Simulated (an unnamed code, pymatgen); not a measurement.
**Simulating diffraction from Li₂SnP₂**

Aim: the powder lines of Li2SnP2, from the structure by a short script. A made-up structure: cell and coordinates come from a PBEsol relaxation of a made-up starting structure.

Library: pymatgen 2026.9.24; kinematic powder X-ray diffraction, neutral independent atoms without anomalous dispersion, Lorentz-polarisation factor of an unpolarised beam without monochromator. For the neutron runs: kinematic powder neutron diffraction, constant wavelength, bound coherent scattering lengths of natural elements, Lorentz factor 1/(sin² θ cos θ), nuclear scattering alone.

## Run 1: Cu Kα (mean) X-rays, λ = 1.54184 Å

run.py:

```python
from pymatgen.analysis.diffraction.xrd import ATOMIC_SCATTERING_PARAMS, XRDCalculator
from pymatgen.core import Lattice, Structure

# the library's third Sn coefficient (2.118) makes f(Sn) 14 % too large; refitted to Waasmaier-Kirfel values
ATOMIC_SCATTERING_PARAMS["Sn"][2][0] = 2.78
s = Structure.from_spacegroup(
    "P-3m1", Lattice.hexagonal(3.89713, 6.65285),
    ["Sn", "P", "Li"],
    [[0, 0, 0],
     [1/3, 2/3, 0.22728],
     [1/3, 2/3, 0.61519]], tol=1e-3)
print(s.composition.formula, "|", len(s), "sites | density %.3f g/cm^3" % s.density)
calc = XRDCalculator(wavelength="CuKa", debye_waller_factors={"Sn": 0.65, "P": 0.79, "Li": 1.22})
pat = calc.get_pattern(s, two_theta_range=(0, 75))
print("2theta      d       I   hkl x multiplicity")
for tt, d, i, hkls in zip(pat.x, pat.d_hkls, pat.y, pat.hkls):
    if i >= 0.5:
        print("%7.3f %7.4f %7.2f  " % (tt, d, i) + " ".join("(" + " ".join(map(str, h["hkl"])) + ")x%d" % h["multiplicity"] for h in hkls))
```

```console
$ python run.py
```

```text
Li2 Sn1 P2 | 5 sites | density 3.692 g/cm^3
2theta      d       I   hkl x multiplicity
 13.309  6.6528  100.00  (0 0 0 1)x2
 26.408  3.3750   27.65  (1 0 -1 0)x6
 26.801  3.3264    4.63  (0 0 0 2)x2
 29.681  3.0099   98.86  (1 0 -1 1)x12
 37.980  2.3691   67.75  (1 0 -1 2)x12
 40.685  2.2176    4.13  (0 0 0 3)x2
 46.611  1.9486   28.80  (2 -1 -1 0)x6
 48.693  1.8700   20.46  (2 -1 -1 1)x12
 49.160  1.8533   26.64  (1 0 -1 3)x12
 54.367  1.6875    3.59  (2 0 -2 0)x6
 54.583  1.6813    4.08  (2 -1 -1 2)x12
 55.228  1.6632    3.94  (0 0 0 4)x2
 56.238  1.6357   14.23  (2 0 -2 1)x12
 61.629  1.5049   14.33  (2 0 -2 2)x12
 62.228  1.4919    6.66  (1 0 -1 4)x12
 63.561  1.4638    5.96  (2 -1 -1 3)x12
 70.069  1.3429    8.24  (2 0 -2 3)x12
 70.815  1.3306    1.89  (0 0 0 5)x2
 74.363  1.2756    2.57  (3 -1 -2 0)x12
```

Time and hardware: 1.2 s on 4 threads of Arm Neoverse V2, with other jobs on the host, peak memory 0.17 GiB.

19 lines are printed; the strongest is 001 at 13.31° (d = 6.653 Å).

## Run 2: neutrons of λ = 1.909 Å

run.py:

```python
from pymatgen.analysis.diffraction.neutron import NDCalculator
from pymatgen.core import Lattice, Structure

s = Structure.from_spacegroup(
    "P-3m1", Lattice.hexagonal(3.89713, 6.65285),
    ["Sn", "P", "Li"],
    [[0, 0, 0],
     [1/3, 2/3, 0.22728],
     [1/3, 2/3, 0.61519]], tol=1e-3)
print(s.composition.formula, "|", len(s), "sites | density %.3f g/cm^3" % s.density)
calc = NDCalculator(wavelength=1.909)
pat = calc.get_pattern(s, two_theta_range=(10, 80))
from math import pi
print("  2theta        Q        d        I  hkl")
for tt, d, i, hkls in zip(pat.x, pat.d_hkls, pat.y, pat.hkls):
    if i >= 0.5:
        print(f"{tt:8.3f} {2 * pi / d:8.4f} {d:8.4f} {i:8.2f}  " + " ".join("(" + " ".join(map(str, h["hkl"])) + ")x%d" % h["multiplicity"] for h in hkls))
```

```console
$ python run.py
```

```text
Li2 Sn1 P2 | 5 sites | density 3.692 g/cm^3
  2theta        Q        d        I  hkl
  16.498   0.9444   6.6528    63.17  (0 0 0 1)x2
  32.856   1.8617   3.3750     4.07  (1 0 -1 0)x6
  33.350   1.8889   3.3264     2.46  (0 0 0 2)x2
  36.978   2.0875   3.0099   100.00  (1 0 -1 1)x12
  47.518   2.6521   2.3691    60.96  (1 0 -1 2)x12
  58.661   3.2245   1.9486    26.77  (2 -1 -1 0)x6
  61.384   3.3600   1.8700    34.47  (2 -1 -1 1)x12
  61.997   3.3902   1.8533    36.04  (1 0 -1 3)x12
  68.892   3.7234   1.6875     1.18  (2 0 -2 0)x6
  69.181   3.7370   1.6813     4.38  (2 -1 -1 2)x12
  70.044   3.7777   1.6632    14.79  (0 0 0 4)x2
  71.400   3.8413   1.6357    34.49  (2 0 -2 1)x12
  78.729   4.1751   1.5049    29.12  (2 0 -2 2)x12
  79.552   4.2116   1.4919     6.95  (1 0 -1 4)x12
```

Time and hardware: 1.2 s on 4 threads of Arm Neoverse V2, on a shared host, peak memory 0.17 GiB.

14 lines are printed; the strongest is 011 at 36.98° (d = 3.010 Å).

**Reading.** The cell of run 1 is trigonal, P-3m1. In the true structure no condition holds for general hkl: the lattice is primitive. The space group sets no further condition on zones or rows. Absences alone leave P3, P-3, P312, P321, P3m1, P31m, P-31m, P-3m1, P6, P-6, P6/m, P622, P6mm, P-6m2, P-62m and P6/mmm; intensities must choose among them. pymatgen writes hexagonal indices with four numbers and prints one member of each family of equal d, which need not be the member that the centring allows; its multiplicities count absent members too.

[Logs are printed without paths, hosts, clocks, repeated set-up lines and the standing remarks that a program may print on its own settings, such as how far it seeks lower states.]

[A formula made up here can match a known compound.]
